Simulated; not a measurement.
## The 2H-WSSe bilayer (2H stacking) under a gate: cost of one run

Plane-wave DFT, PBE-D3(BJ), built-in PAW, but for the change named below. The cell holds 6 atoms.

input.yaml reads:

```yaml
crystal:
  lattice:
    - [3.2182605959, 0.0, 0.0]
    - [-1.6091302979, 2.787095432, 0.0]
    - [0.0, 0.0, 49.801182126]
  atoms:
    - { symbol: Se, position: [0.3333333333, 0.6666666667, 0.4046088695] }
    - { symbol: W, position: [0.0, 0.0, 0.4391213419] }
    - { symbol: S, position: [0.3333333333, 0.6666666667, 0.4700777201] }
    - { symbol: Se, position: [0.0, 0.0, 0.5299035962] }
    - { symbol: W, position: [0.3333333333, 0.6666666667, 0.5643994279] }
    - { symbol: S, position: [0.0, 0.0, 0.5953911305] }
  periodic: [true, true, false]
  symmetry: { detect: true }
total_charge: -0.00897
kpoints:
  mp_grid: { grid: [54, 54, 1] }
hamiltonian:
  xc: pbe
  dispersion: d3bj
  pseudopotentials: { kind: paw_fr }
scf:
  occupations: { method: fermi_dirac, width: 0.02585 }
  convergence: { dr2_threshold: 1.0e-10 }
  lower_state_search: light
  mixing: { preconditioner: local_kerker }
output:
  forces: true
  eigenvalues: true
  write_potential: true
  write_density: true
  volumetric_format: npy
external_charges:
  - { charge: 0, barrier: 10, axis: 3, height: 33.151, sigma: 0.25 }
  - { charge: 0.00897, axis: 3, height: 34.651, sigma: 0.5 }
magnetization:
  noncollinear: true
  spin_orbit: true
```

Run with:

```console
> dft run input.yaml --threads 4 --pin off --max-ram 12288MiB --backend cpu --events-out ev --progress --plain --runs-dir out
```

The cutoff in use is 420 eV. For reference, a run of the same kind (6 atoms, 271 k-points, 44 bands and 8,879 plane waves; 15 SCF cycles) took 3.7 min and 3.3 GiB on the same hardware.

Q: Estimate wall time and peak memory on 4 threads of Arm Neoverse V2, shared host.

A cutoff of 420 eV is a sphere of radius 10.5 Å⁻¹, so a cell of 447 Å³ holds about V·G³/6π² = 8,730 plane waves. Symmetry cuts the 54×54×1 mesh from 2916 to 271 points. The run has 271 k-points, 88 bands, 8,879 plane waves and two-component spinors. Taking the work of a cycle as k-points × spins × bands × plane waves, that is 4 times the reference, or 15 min at the reference's 15 cycles. The run needed 20 SCF cycles, which makes it about 20 min. One copy of the wavefunctions takes 6.3 GiB at 16 bytes a coefficient, against 1.6 GiB in the reference; grids, projectors and work arrays come on top. Measured: about 35 min, with a peak of 11 GiB. The run took longer than the estimate, which leaves out the steps that grow as the square of the band count.

[Logs are printed without paths, hosts, clocks, repeated set-up lines and the standing remarks that a program may print on its own settings, such as how far it seeks lower states.]

[Hosts, paths, dates, database ids (printed as entryN), source tags and the programs' standing remarks are cut or masked in the printed files.]

[Maps of the electrostatic potential energy from the program leave out the sawtooth potential of an applied field or a dipole correction, so their vacuum need not be flat; planar profiles and work functions include it.]
